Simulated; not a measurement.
## Sr on Ta(100): change of the work function

How does Sr on the bridge site change the work function of Ta(100) as the layer fills?

Calculated with an electronic-structure code; plane-wave DFT, PBE, built-in PAW, in the first sound run; inputs show where later runs differ.

This is a report of a sequence of runs, with most program output left out.

## 1. Starting point

The cell holds 5 atoms: 5 Ta. Cell: a = 3.310 Å, b = 3.310 Å, c = 24.620 Å, α = 90.0°, β = 90.0°, γ = 90.0°. Vacuum lies along c.

## 2. The clean slab

The bare slab comes first, as the zero from which every change is counted. The two lowest layers are held at bulk places and the upper ones relax. The dipole correction removes the false field that a one-sided slab makes across the periodic vacuum, so each face gets a flat vacuum level of its own.

input.yaml

```yaml
crystal:
  lattice:
    - [3.31, 0.0, 0.0]
    - [0.0, 3.31, 0.0]
    - [0.0, 0.0, 24.62]
  atoms:
    - { symbol: Ta, position: [0.0, 0.0, 0.3655564582] }
    - { symbol: Ta, position: [0.5, 0.5, 0.4327782291] }
    - { symbol: Ta, position: [0.0, 0.0, 0.5] }
    - { symbol: Ta, position: [0.5, 0.5, 0.5672217709] }
    - { symbol: Ta, position: [0.0, 0.0, 0.6344435418] }
kpoints:
  mp_grid: { grid: [9, 9, 1] }
hamiltonian:
  xc: pbe
scf:
  occupations: { method: fermi_dirac, width: 0.1 }
  convergence: { dr2_threshold: 1.0e-08 }
efield:
  axis: 3
  dipole_correction: true
  ramp_position: 0.97
  ramp_width: 0.06
relax:
  f_tol: 0.02
  max_steps: 60
  constraints: [{ sites: [0, 1] }]
output:
  write_potential: true
  write_density: true
  volumetric_format: npy
```

Command:

```
$ dft run input.yaml --threads 4 --pin off --max-ram 12288MiB --backend cpu --events-out ev --progress --plain --runs-dir out
```

Run time: 19 s. Hardware: 4 threads of Arm Neoverse V1, shared host; peak memory 0.6 GiB.

The steps of the relaxation:

```csv
step,energy less that of the first step (eV),largest force component (eV/Å)
1,0.0000,1.4257
2,-0.0100,1.9585
3,-0.1511,0.1827
4,-0.1533,0.0670
5,-0.1540,0.0082
```

Forces are held to the 8 operations that the run works with; a distortion that breaks them can't arise in this run.

The atoms that moved most (Å):

```csv
atom,dx,dy,dz,length
Ta5,0.000,0.000,-0.165,0.165
Ta4,0.000,0.000,0.047,0.047
Ta3,0.000,0.000,0.013,0.013
```

The relaxed structure:

```xyz
5
Lattice="3.3100 0.0000 0.0000 0.0000 3.3100 0.0000 0.0000 0.0000 24.6200" Properties=species:S:1:pos:R:3
Ta    0.0000    0.0000    9.0000
Ta    1.6550    1.6550   10.6550
Ta    0.0000    0.0000   12.3232
Ta    1.6550    1.6550   14.0124
Ta    0.0000    0.0000   15.4553
```

This step gave:

| Item | Value |
| --- | --- |
| energy at zero smearing | -49657.6592 eV |
| work function, upper face | 3.765 eV |
| work function, lower face | 3.964 eV |
| dipole along the normal | 0.01202 e·Å |
| step between the vacuum levels | -0.1986 eV |

Running mean over 1.655 Å of the planar mean; the ramp of the sawtooth is left out. Electron's electrostatic potential energy less the Fermi level against z:

```csv
z (Å),electron's electrostatic potential energy less the Fermi level (eV)
4,3.96
5,3.95
6,3.84
7,2.98
8,-2.61
9,-9.78
10,-10.2
11,-10.0
12,-10.1
13,-9.83
14,-10.7
15,-11.9
16,-6.91
17,1.42
18,3.48
19,3.73
20,3.76
21,3.76
```

The relaxation took 5 steps and lowered the energy by 0.15 eV; the largest force on the free atoms ends at 0.0082 eV/Å.

The work function of the upper face is 3.77 eV.

## 3. Adsorbate added, coverage 0.25 ML

System of this step: Sr/Ta(100). The cell holds 21 atoms: 20 Ta and 1 Sr. Cell: a = 6.620 Å, b = 6.620 Å, c = 27.912 Å, α = 90.0°, β = 90.0°, γ = 90.0°. Vacuum lies along c.

The clean slab as it ended is repeated in the plane and the adsorbate is set on one face; the cell's size fixes the coverage, and the k-mesh shrinks with it to keep the sampling density about even. Adsorbate and upper layers relax, since the dipole depends on the height.

input.yaml

```yaml
crystal:
  lattice:
    - [6.62, 0.0, 0.0]
    - [0.0, 6.62, 0.0]
    - [0.0, 0.0, 27.9119892209]
  atoms:
    - { symbol: Ta, position: [0.0, 0.0, 0.322442085] }
    - { symbol: Ta, position: [0.25, 0.25, 0.3817356017] }
    - { symbol: Ta, position: [0.0, 0.0, 0.4415009425] }
    - { symbol: Ta, position: [0.25, 0.25, 0.502022248] }
    - { symbol: Ta, position: [0.0, 0.0, 0.5537137471] }
    - { symbol: Ta, position: [0.0, 0.5, 0.322442085] }
    - { symbol: Ta, position: [0.25, 0.75, 0.3817356017] }
    - { symbol: Ta, position: [0.0, 0.5, 0.4415009425] }
    - { symbol: Ta, position: [0.25, 0.75, 0.502022248] }
    - { symbol: Ta, position: [0.0, 0.5, 0.5537137471] }
    - { symbol: Ta, position: [0.5, 0.0, 0.322442085] }
    - { symbol: Ta, position: [0.75, 0.25, 0.3817356017] }
    - { symbol: Ta, position: [0.5, 0.0, 0.4415009425] }
    - { symbol: Ta, position: [0.75, 0.25, 0.502022248] }
    - { symbol: Ta, position: [0.5, 0.0, 0.5537137471] }
    - { symbol: Ta, position: [0.5, 0.5, 0.322442085] }
    - { symbol: Ta, position: [0.75, 0.75, 0.3817356017] }
    - { symbol: Ta, position: [0.5, 0.5, 0.4415009425] }
    - { symbol: Ta, position: [0.75, 0.75, 0.502022248] }
    - { symbol: Ta, position: [0.5, 0.5, 0.5537137471] }
    - { symbol: Sr, position: [0.25, 0.0, 0.677557915] }
kpoints:
  mp_grid: { grid: [5, 5, 1] }
hamiltonian:
  xc: pbe
scf:
  occupations: { method: fermi_dirac, width: 0.1 }
  convergence: { dr2_threshold: 1.0e-08 }
efield:
  axis: 3
  dipole_correction: true
  ramp_position: 0.97
  ramp_width: 0.06
relax:
  f_tol: 0.02
  max_steps: 60
  constraints: [{ sites: [0, 1, 5, 6, 10, 11, 15, 16] }]
output:
  bader: true
  dos: { projected: true, e_range: [-8, 4] }
  write_potential: true
  write_density: true
  volumetric_format: npy
  elf: true
```

Elapsed: 12 min, on 4 threads; peak memory 4.5 GiB.

The steps of the relaxation:

```csv
step,energy less that of the first step (eV),largest force component (eV/Å)
1,0.0000,0.7358
2,-0.0721,0.7171
3,-0.2262,0.4802
4,-0.3006,0.1983
5,-0.3539,0.2722
6,-0.3849,0.0848
7,-0.3907,0.0412
8,-0.3872,0.0964
9,-0.3915,0.0092
```

Relaxation step 8 was tried and not accepted.

Forces are held to the 4 operations that the run works with; a distortion that breaks them can't arise in this run.

The atoms that moved most (Å):

```csv
atom,dx,dy,dz,length
Sr21,0.000,0.000,-0.889,0.889
Ta5,-0.190,0.000,-0.042,0.195
Ta15,0.190,0.000,-0.042,0.195
Ta14,0.000,0.042,-0.081,0.092
Ta19,0.000,-0.042,-0.081,0.092
Ta20,0.047,0.000,0.067,0.082
Ta10,-0.047,0.000,0.067,0.082
Ta9,0.000,0.005,0.081,0.081
```

Final coordinates:

```
Ta Sr
1.0
     6.62000    0.00000    0.00000
     0.00000    6.62000    0.00000
     0.00000    0.00000   27.91199
Ta Sr
20 1
Direct
  0.00000 0.00000 0.32244
  0.25000 0.25000 0.38174
  0.00377 0.00000 0.44095
  0.25000 0.24925 0.50492
  0.97123 0.00000 0.55220
  0.00000 0.50000 0.32244
  0.25000 0.75000 0.38174
  0.00608 0.50000 0.44137
  0.25000 0.75075 0.50492
  0.99284 0.50000 0.55613
  0.50000 0.00000 0.32244
  0.75000 0.25000 0.38174
  0.49623 0.00000 0.44095
  0.75000 0.25640 0.49911
  0.52877 0.00000 0.55220
  0.50000 0.50000 0.32244
  0.75000 0.75000 0.38174
  0.49392 0.50000 0.44137
  0.75000 0.74360 0.49911
  0.50716 0.50000 0.55613
  0.25000 0.00000 0.64573
```

Numbers from this step:

* energy at zero smearing: -202174.9878 eV
* work function, upper face: 2.215 eV
* work function, lower face: 3.966 eV
* dipole along the normal: 0.4239 e·Å
* step between the vacuum levels: -1.750 eV

Running mean over 1.655 Å of the planar mean; the ramp of the sawtooth is left out. Table of electron's electrostatic potential energy less the Fermi level by z:

```csv
z (Å),electron's electrostatic potential energy less the Fermi level (eV)
4,3.96
5,3.95
6,3.84
7,2.98
8,-2.61
9,-9.79
10,-10.2
11,-10.1
12,-10.1
13,-9.80
14,-10.6
15,-11.8
16,-7.00
17,-0.370
18,-1.37
19,0.379
20,1.90
21,2.15
22,2.20
23,2.21
24,2.22
```

The density of states has structure finer than the step of the table below, so its rows give means over 0.25 eV, whole bins alone (the curve runs from -8 to 1.65 eV). Peaks (eV: height): -2.770: 60.3, -1.620: 38.1, -1.410: 39.2, -1.320: 54.9, -1.170: 52.5, -0.360: 52.7, 0.390: 57.1.

Density of states against energy, zero at the Fermi level; means over each step:

```csv
energy (eV),density of states (states/eV a cell)
-7.75,0
-7.50,0.360
-7.25,1.33
-7.00,1.20
-6.75,2.00
-6.50,1.55
-6.25,0.872
-6.00,1.61
-5.75,4.73
-5.50,2.20
-5.25,4.02
-5.00,1.79
-4.75,7.35
-4.50,4.06
-4.25,8.56
-4.00,12.9
-3.75,15.6
-3.50,14.8
-3.25,19.4
-3.00,21.0
-2.75,20.6
-2.50,19.7
-2.25,11.6
-2.00,13.8
-1.75,25.3
-1.50,31.6
-1.25,44.4
-1.00,31.3
-0.75,26.1
-0.50,25.0
-0.25,24.5
0.00,18.5
0.25,23.6
0.50,34.7
0.75,26.6
1.00,22.0
1.25,18.9
1.50,22.9
```

Projected DOS per atom over height of the atomic layer and energy from the Fermi level. Layers: Ta4 Ta4 Ta4 Ta4 Ta4 Sr from below.

Ten even steps from '_' (0.00 states/eV) to '@' (2.74 states/eV), each cell a mean:
```
==..::..==..
==......++..
@@--::::##..
++::::::==..
++------==..
++--==--==__
##++##++%%--
++====++++__
::::..::::__
::--::--::__
====--==--__
::::------__
..::--::::__
....::....__
__......____
____________
____________
____________
____________
____________
____________
____________
```
Columns: height of the atomic layer (Å) from 9 to 18.0 (not evenly spaced); rows upwards: energy from the Fermi level (eV) from -7.96 to 1.65.

Electrostatic potential energy in the ca plane at fractional y = 0.000, with atoms of Ta and Sr within 0.2 Å of it. With pseudopotentials it is smooth inside the atoms' cores, unlike the true potential.

Ten even steps from '0' (-74 eV) to '9' (7 eV), each cell a mean:
```
00479997410479985100479999999999999999999999
44689998654689996323689999999999999999999999
77899999888899998766899999999999999999999999
99999999999999999988999999999999999999999999
99999999999999999999999999999999999999999999
88999999988999999877899999999999999999999999
66799999766789997545789999999999999999999999
22589997522579986201589999999999999999999999
00379997300369985100479999999999999999999999
00479997300379996423689999999999999999999999
44689998644689998766899887789999999999999999
77899999877899999989999742268999999999999999
99999999999999999999998610027899999999999999
99999999999999999999998500027899999999999999
88999999988999999999998720048999999999999999
66799998766789999878899875678999999999999999
22589997522479997545789988889999999999999999
00379996300369986201589999999999999999999999
```
Columns run along c (16.0 Å, from fractional 0.31 to 0.89 of the cell; values clipped at the 3rd and 97th percentile), rows up along a (6.6 Å). Atoms in or near the plane, at fractional coordinates: Ta at (0.32, 0.00), Ta at (0.44, 0.00), Ta at (0.55, 0.97), Ta at (0.32, 0.50), Ta at (0.44, 0.50), Ta at (0.55, 0.53), Sr at (0.65, 0.25).

ELF in the ca plane at fractional y = 0.000, with atoms of Ta and Sr within 0.2 Å of it. It is the smooth field of the valence electrons, not physical close to the nuclei.

Ten even steps from '0' (0.00) to '9' (0.85), each cell a mean:
```
45734523755832436615833443211222221000000000
77535642577524534778622454332211100000000000
33346654222235643455312344332110000000000000
34665556533455555432223333321100000000000000
46765456544555556533333333221000000000000000
23455555322245553333222333321100000000000000
65335653345325543677412344432211000000000000
77634533777733536746732454322222110000000000
13743424732742436614733431101123332100000000
45733523754832434778623211110013454310000000
77535642577624653454221257752112566431000000
33345654233235665322111599996212467642100000
34665456533455556654312884598311467653100000
45665456644555456765412982398311477753100000
23455555322245555533211798897211467642100000
55335643355325664332111379984112466532100000
77634533777733543677422124421013455421000000
13743424722742435746733321000123443210000000
```
Columns run along c (16.0 Å, from fractional 0.31 to 0.89 of the cell), rows up along a (6.6 Å). Atoms in or near the plane, at fractional coordinates: Ta at (0.32, 0.00), Ta at (0.44, 0.00), Ta at (0.55, 0.97), Ta at (0.32, 0.50), Ta at (0.44, 0.50), Ta at (0.55, 0.53), Sr at (0.65, 0.25).

Valence density in the ca plane at fractional y = 0.000, with atoms of Ta and Sr within 0.2 Å of it. It is the smooth field of the valence electrons, not physical close to the nuclei.

Ten even steps from '0' (0.0 e/Å³) to '9' (4.3 e/Å³), each cell a mean:
```
99610001699720014989610000000000000000000000
65210000255210002798300000000000000000000000
11000000011000001232100000000000000000000000
00000000000000000000000000000000000000000000
00000000000000000000000000000000000000000000
00000000000000000111000000000000000000000000
33100000123100001465200000000000000000000000
98410001588510013999510000000000000000000000
89720002799820014989610000000000000000000000
99610002799720002797300000000000000000000000
65210001366310001232100001100000000000000000
11000000111000000000000134420000000000000000
00000000000000000000000255541000000000000000
00000000000000000000000254541000000000000000
00000000000000000000000145530000000000000000
33100000133100000111000012210000000000000000
98410001599510001465200000000000000000000000
89720002799820003999510000000000000000000000
```
Columns run along c (16.0 Å, from fractional 0.31 to 0.89 of the cell), rows up along a (6.6 Å). Atoms in or near the plane, at fractional coordinates: Ta at (0.32, 0.00), Ta at (0.44, 0.00), Ta at (0.55, 0.97), Ta at (0.32, 0.50), Ta at (0.44, 0.50), Ta at (0.55, 0.53), Sr at (0.65, 0.25).

The relaxation took 9 steps and lowered the energy by 0.39 eV; the largest force on the free atoms ends at 0.0092 eV/Å.

By hand: a sheet of dipoles makes a step −p/(ε₀A) in the electron's potential. With e/ε₀ = 180.95 V·Å, p = 0.4239 e·Å and A = 43.82 Å², that is −180.95 × (0.4239) / 43.82 = -1.750 eV, and the two vacuum levels of the run differ by -1.750 eV.

The covered face has 2.22 eV, -1.55 eV against the clean one; the bare back face has moved by +0.00 eV, a measure of how thin the slab is.

## 4. The covered slab, coverage 0.5 ML

System of this step: Sr/Ta(100). The cell holds 22 atoms: 20 Ta and 2 Sr. Cell: a = 6.620 Å, b = 6.620 Å, c = 27.912 Å, α = 90.0°, β = 90.0°, γ = 90.0°. Vacuum lies along c.

Another coverage, to see how the dipoles act on each other as their distance changes.

input.yaml: that of step 3 with these lines changed.

```diff
@@ -27,2 +27,3 @@
     - { symbol: Sr, position: [0.25, 0.0, 0.677557915] }
+    - { symbol: Sr, position: [0.75, 0.5, 0.677557915] }
 kpoints:
@@ -49,2 +50 @@
   volumetric_format: npy
-  elf: true
```

Wall time 12 min (4 threads); peak memory 4.7 GiB; 49 min of CPU time.

Step by step:

```csv
step,energy less that of the first step (eV),largest force component (eV/Å)
1,0.0000,0.4570
2,-0.0756,0.4145
3,-0.2372,0.2494
4,-0.3242,0.2033
5,-0.3840,0.2906
6,-0.4051,0.2167
7,-0.4370,0.0772
8,-0.4367,0.0874
9,-0.4424,0.0062
```

Relaxation step 8 was tried and not accepted.

The run keeps the 8 symmetry operations that it works with, so distortions that break them were not tested.

The atoms that moved most (Å):

```csv
atom,dx,dy,dz,length
Sr21,0.000,0.000,-0.738,0.738
Sr22,0.000,0.000,-0.738,0.738
Ta5,-0.203,0.000,0.041,0.207
Ta10,0.203,0.000,0.041,0.207
Ta15,0.203,0.000,0.041,0.207
Ta20,-0.203,0.000,0.041,0.207
Ta9,0.000,0.058,-0.013,0.060
Ta4,0.000,-0.058,-0.013,0.060
```

Final coordinates:

```cif
data_structure
_symmetry_space_group_name_H-M 'P 1'
_symmetry_Int_Tables_number 1
_cell_length_a 6.6200
_cell_length_b 6.6200
_cell_length_c 27.9120
_cell_angle_alpha 90.000
_cell_angle_beta 90.000
_cell_angle_gamma 90.000
_cell_volume 1223.23
loop_
_atom_site_label
_atom_site_type_symbol
_atom_site_fract_x
_atom_site_fract_y
_atom_site_fract_z
_atom_site_occupancy
Ta1 Ta 0.00000 0.00000 0.32244 1
Ta2 Ta 0.25000 0.25000 0.38174 1
Ta3 Ta 0.99793 0.00000 0.44100 1
Ta4 Ta 0.25000 0.24118 0.50156 1
Ta5 Ta 0.96937 0.00000 0.55519 1
Ta6 Ta 0.00000 0.50000 0.32244 1
Ta7 Ta 0.25000 0.75000 0.38174 1
Ta8 Ta 0.00207 0.50000 0.44100 1
Ta9 Ta 0.25000 0.75882 0.50156 1
Ta10 Ta 0.03063 0.50000 0.55519 1
Ta11 Ta 0.50000 0.00000 0.32244 1
Ta12 Ta 0.75000 0.25000 0.38174 1
Ta13 Ta 0.50207 0.00000 0.44100 1
Ta14 Ta 0.75000 0.25882 0.50156 1
Ta15 Ta 0.53063 0.00000 0.55519 1
Ta16 Ta 0.50000 0.50000 0.32244 1
Ta17 Ta 0.75000 0.75000 0.38174 1
Ta18 Ta 0.49793 0.50000 0.44100 1
Ta19 Ta 0.75000 0.74118 0.50156 1
Ta20 Ta 0.46937 0.50000 0.55519 1
Sr21 Sr 0.25000 0.00000 0.65114 1
Sr22 Sr 0.75000 0.50000 0.65114 1
```

This step gave:

```yaml
energy_at_zero_smearing: -205719.5163 eV
work_function_upper_face: 2.431 eV
work_function_lower_face: 3.964 eV
dipole_along_the_normal: 0.3713 e·Å
step_between_the_vacuum_levels: -1.533 eV
```

Running mean over 1.655 Å of the planar mean; the ramp of the sawtooth is left out. Electron's electrostatic potential energy less the Fermi level against z:

```csv
z (Å),electron's electrostatic potential energy less the Fermi level (eV)
3.5,3.96
4.0,3.96
4.5,3.96
5.0,3.95
5.5,3.92
6.0,3.84
6.5,3.61
7.0,2.98
7.5,1.21
8.0,-2.61
8.5,-7.24
9.0,-9.79
9.5,-10.3
10.0,-10.2
10.5,-10.1
11.0,-10.1
11.5,-10.1
12.0,-10.1
12.5,-9.98
13.0,-9.83
13.5,-9.94
14.0,-10.5
14.5,-11.4
15.0,-11.4
15.5,-10.1
16.0,-7.12
16.5,-3.01
17.0,-1.23
17.5,-3.37
18.0,-5.48
18.5,-5.39
19.0,-2.84
19.5,0.0764
20.0,1.38
20.5,1.94
21.0,2.20
21.5,2.33
22.0,2.39
22.5,2.41
23.0,2.42
23.5,2.43
24.0,2.43
24.5,2.43
```

The density of states has structure finer than the step of the table below, so its rows give means over 0.25 eV, whole bins alone (the curve runs from -8 to 1.65 eV). Peaks (eV: height): -2.740: 46.4, -1.560: 40.7, -1.350: 47.3, -1.260: 64.4, 0.030: 54.6, 0.390: 53.6, 0.480: 52.6.

Density of states against energy, zero at the Fermi level; means over each step:

```csv
energy (eV),density of states (states/eV a cell)
-7.75,0
-7.50,0.291
-7.25,1.33
-7.00,1.19
-6.75,1.95
-6.50,1.71
-6.25,0.888
-6.00,1.49
-5.75,4.54
-5.50,2.19
-5.25,4.16
-5.00,1.72
-4.75,8.34
-4.50,4.11
-4.25,10.9
-4.00,12.0
-3.75,15.6
-3.50,14.7
-3.25,22.1
-3.00,22.5
-2.75,17.7
-2.50,19.6
-2.25,9.15
-2.00,13.2
-1.75,27.4
-1.50,33.0
-1.25,44.1
-1.00,28.5
-0.75,25.0
-0.50,27.5
-0.25,24.7
0.00,27.4
0.25,22.4
0.50,39.2
0.75,25.5
1.00,20.9
1.25,17.9
1.50,23.6
```

Projected DOS per atom over height of the atomic layer and energy from the Fermi level. Layers: Ta4 Ta4 Ta4 Ta4 Ta4 Sr2 from below.

Ten even steps from '0' (0.00 states/eV) to '9' (2.92 states/eV), each cell a mean:
```
411140
411130
922251
422251
433341
534340
656561
444552
221220
232320
343330
223330
123210
112110
011100
000000
000000
000000
000000
000000
000000
000000
```
Columns: height of the atomic layer (Å) from 9 to 18.2 (not evenly spaced); rows upwards: energy from the Fermi level (eV) from -7.96 to 1.65.

The relaxation took 9 steps and lowered the energy by 0.44 eV; the largest force on the free atoms ends at 0.0062 eV/Å.

The covered face has 2.43 eV, -1.33 eV against the clean one; the bare back face has moved by -0.00 eV, a measure of how thin the slab is.

## 5. Work function against coverage

This step: plane-wave DFT, PBE, built-in PAW; work function against coverage.

The runs are now put side by side.

Numbers from this step:

| Property | Result |
| --- | --- |
| work function of the clean face | 3.765 eV |
| largest change of the work function | -1.550 eV |

Table of work function of the covered face by coverage:

```csv
coverage (adsorbates/nm²),work function of the covered face (eV)
0.00,3.77
2.28,2.22
4.56,2.43
```

The dipole per adsorbate comes from the change of the cell's dipole. Coverage, by row:

```csv
coverage (1/nm²),coverage (ML),work function (eV),change (eV),"dipole per adsorbate, positive end outwards (debye)",mean height of the added atoms over the highest substrate atom (Å)
2.282,0.25,2.215,-1.55,1.805,2.501
4.564,0.5,2.431,-1.335,0.776,2.678
```

(Part 1 of 2 ends here.)

[Logs are printed without paths, hosts, clocks, repeated set-up lines and the standing remarks that a program may print on its own settings, such as how far it seeks lower states.]

[Hosts, paths, dates, database ids (printed as entryN), source tags and the programs' standing remarks are cut or masked in the printed files.]

[Maps of the electrostatic potential energy from the program leave out the sawtooth potential of an applied field or a dipole correction, so their vacuum need not be flat; planar profiles and work functions include it.]

[The density of states shown here was stored with 400 of the rows of the run's finer table, so its peaks can read low, often by over a quarter, or be missed, and its means over a window can be off by a tenth or more.]
